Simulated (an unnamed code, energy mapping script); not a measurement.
# From total energies to J, by hand: EuO in the rock-salt structure

A handful of total energies of EuO in the rock-salt structure fix a spin model. One order is withheld as a test.

Method: PBEsol with U = 7.8 eV on Eu f, isotropic strain to volume × 1; plane waves, collinear spin, no spin–orbit coupling, in the unnamed code.

## (1) The starting structure

The structure is cubic, space group Fm-3m (No. 225). Conventional cell: a = 5.185 Å, b = 5.185 Å, c = 5.185 Å, α = 90.00°, β = 90.00°, γ = 90.00°. Eu has 6 O at 2.59 Å nearest. Nearest to O lie 6 Eu at 2.59 Å. rocksalt prototype, lattice guessed from radii. Farther neighbours and most contacts between anions are not listed.

This cell was built for the study (rocksalt prototype, lattice guessed from radii), not taken from an experiment; the compound need not form in this structure.

The parent cell was relaxed beforehand in the unnamed code under PBE with U = 6.9 eV on Eu f, from parallel moments.

## (2) Two of the runs

The parallel order and one order with opposed moments, in one cell and on one mesh:

input.yaml reads:

```yaml
crystal:
  lattice:
    - [0.0, -2.592559997, -2.592559997]
    - [0.0, 2.592559997, -2.592559997]
    - [5.1851199941, 0.0, 0.0]
  atoms:
    - { symbol: Eu, position: [0.5, 0.5, 0.5], spin: 7.0 }
    - { symbol: Eu, position: [0.0, 0.0, 0.0], spin: 7.0 }
    - { symbol: O, position: [0.5, 0.5, 0.0] }
    - { symbol: O, position: [0.0, 0.0, 0.5] }
magnetization:
  spin_polarized: true
kpoints:
  mp_grid: { grid: [7, 7, 5] }
hamiltonian:
  xc: pbesol
  hubbard: { sites: [{ species: Eu, l: f, u_eff: 7.8 }] }
scf:
  occupations: { method: fermi_dirac, width: 0.04 }
output:
  eigenvalues: true
  write_density: true
  write_potential: true
  elf: true
  volumetric_format: npy
```

The run is started by

```console
$ dft run input.yaml --threads 1 --pin off --max-ram 3072MiB --backend cpu --events-out ev --progress --plain --runs-dir out
```

Numbers of over 12 decimals in the logs are rounded to 6 here.

The log of the run:

```text
Eu: projections on atomic orbitals take those of the free atom [Kr 4d10] 4f7 5s2 5p6 5d0 6s2, of charge +0.00 (hamiltonian.pseudopotentials.projection_atoms); the dataset's partial waves leave at most 1.0e-3 of an orbital's norm unspanned inside its sphere
[...]
k-point 1 ↑: bands = [... 19 lower, 10.4255, 10.4275, 10.4352, 10.5300, 10.5300, 10.5337, 11.2351, 11.3372, ... 12 higher]
  k-point 2 ↑: bands = [... 19 lower, 10.4231, 10.4231, 10.4656, 10.4656, 10.4700, 10.5585, 10.8113, 11.3294, ... 12 higher]
  k-point 29 ↓: bands = [... 19 lower, 17.0747, 18.8513, 18.9372, 21.0419, 21.1701, 21.5362, 21.6109, 22.0818, ... 12 higher]
Occupation matrices written to <dir>
[key lines of the parts left out:]
SCF converged after 25 iterations (19 of them in the search for the orbital order of the open f shells)
Magnetization: 14.0000 μB (30.0000 up, 16.0000 down)
Free energy (F): -18455.820115 eV
Fermi energy:    12.051106 eV
```

Elapsed: 3.3 min, on 1 thread of Arm Neoverse V2, shared host; peak memory 0.46 GiB.

input.yaml: that of step 2 with these lines changed.

```diff
@@ -7,3 +7,3 @@
     - { symbol: Eu, position: [0.5, 0.5, 0.5], spin: 7.0 }
-    - { symbol: Eu, position: [0.0, 0.0, 0.0], spin: 7.0 }
+    - { symbol: Eu, position: [0.0, 0.0, 0.0], spin: -7.0 }
     - { symbol: O, position: [0.5, 0.5, 0.0] }
```

The log of the run:

```text
[...]
Crystal: 4 atoms, lattice volume = 69.702 Å³
Basis set: ecut = 420 eV, 1393 PW (Γ)
Bands: 39, of which v1, the nominal top of the filled ones, is band 23 counted from 1 (22 counted from 0)
Symmetry: 16 space group operations
[...]
k-points: 30 of 245
[...]
k-point 1 ↑: bands = [... 19 lower, 10.6582, 10.9236, 11.4085, 11.4085, 12.9760, 14.0701, 15.4541, 16.2145, ... 12 higher]
  k-point 2 ↑: bands = [... 19 lower, 10.5034, 10.7211, 11.3740, 11.3740, 13.4455, 14.6708, 15.0116, 16.1658, ... 12 higher]
  k-point 29 ↓: bands = [... 19 lower, 10.5525, 10.5993, 10.6178, 10.7534, 14.8629, 14.9818, 16.7745, 16.8002, ... 12 higher]
Occupation matrices written to <dir>
[key lines of the parts left out:]
SCF converged after 14 iterations (8 of them in the search for the orbital order of the open f shells)
Magnetization: -0.0000 μB (23.0000 up, 23.0000 down)
Free energy (F): -18455.784912 eV
Fermi energy:    12.140513 eV
```

Run time: 36 s. Hardware: 1 thread; peak memory 0.45 GiB.

At zero occupation width the energies are -18455.82011 and -18455.78491 eV for 2 Eu atoms, so ΔE = 1000 × (-18455.78491 − (-18455.82011)) / 2 = 17.60 meV a magnetic atom.

## (3) The orders used, and who is opposed

Each order is measured in this way from the parallel run of its own cell. n counts, for a mean magnetic atom, the neighbours of each shell whose moment is opposed.

| order | ΔE (meV) | n at 3.67 Å (of 12) | n at 5.18 Å (of 6) |
| --- | --- | --- | --- |
| compensated +− in cell A | 17.60 | 8 | 0 |
| compensated +− in cell B | 15.41 | 6 | 6 |
| uncompensated ++− in cell C | ? | 5.33 | 1.33 |

Wanted: the couplings, and ΔE of the order “uncompensated ++− in cell C”.

## (4) The equations

With E = −Σ J e·e over ordered pairs of unit vectors, an atom's energy is −Σ J (z − 2n), since each opposed neighbour turns +1 into −1. Against the parallel order, ΔE = 2 Σ n J:

- 16 J₁ = 17.60
- 12 J₁ + 12 J₂ = 15.41

Cramer's rule: the determinant of the left side is D = 192; with the column of each J replaced by the energies it is D₁ = 211.2 and D₂ = 35.36. So J₁ = 1.1 meV and J₂ = 0.184 meV.

## (5) The order left out

ΔE = 10.66 × (1.1) + 2.66 × (0.184) = 12.22 meV.

## (6) Mean-field temperature

In the lowest order (parallel) a spin feels the field h = 2 J₀ m with J₀ = Σ J (z − 2n) = (1.1) × (12) + (0.184) × (6) = 14.30 meV. For classical unit spins m ≈ h/3k_BT near the transition, so k_BT = 2 J₀/3 and T = 2 × 14.30 / (3 × 0.08617) = 111 K.

## (7) Summary of results

- J₁, Eu–Eu at 3.67 Å: 1.1 meV
- J₂, Eu–Eu at 5.18 Å: 0.184 meV
- ΔE predicted for the withheld order: 12.2 meV
- ΔE of the withheld run: 12.3 meV
- mean-field temperature by hand: 111 K

What this shows: The hand solution predicts 12.22 meV and the withheld run gave 12.31 meV, a miss of 0.09 meV on a scale of 17.6 meV, so these shells carry the energies well. A least-squares fit to all 3 orders gives 1.10 and 0.183 meV. The least-squares couplings give 111 K in mean field and 82.7 K by Monte Carlo, which keeps the fluctuations. This set was picked because its moments stay put and its equations are well conditioned; many sets are less well behaved. Shells left out of the hand model add to these values wherever the orders used reverse them, so each J is partly a sum. A fit with one more shell, at 6.35 Å, gives 1.1, 0.18 and 0.0077 meV and 111 K in mean field. The cell was built from a prototype and relaxed; a distortion that needs a larger cell, or another structure that the compound may prefer, is not captured.

[Logs and program files are shortened in this print: banners, set-up blocks, solver, clock and traceback lines can be left out without a mark of their own.]

[Logs are printed without paths, hosts, clocks, repeated set-up lines and the standing remarks that a program may print on its own settings, such as how far it seeks lower states.]

[Hosts, paths, dates, database ids (printed as entryN), source tags and the programs' standing remarks are cut or masked in the printed files.]

[Where a cell is said to come from a database of computed structures, the database is the Materials Project.]
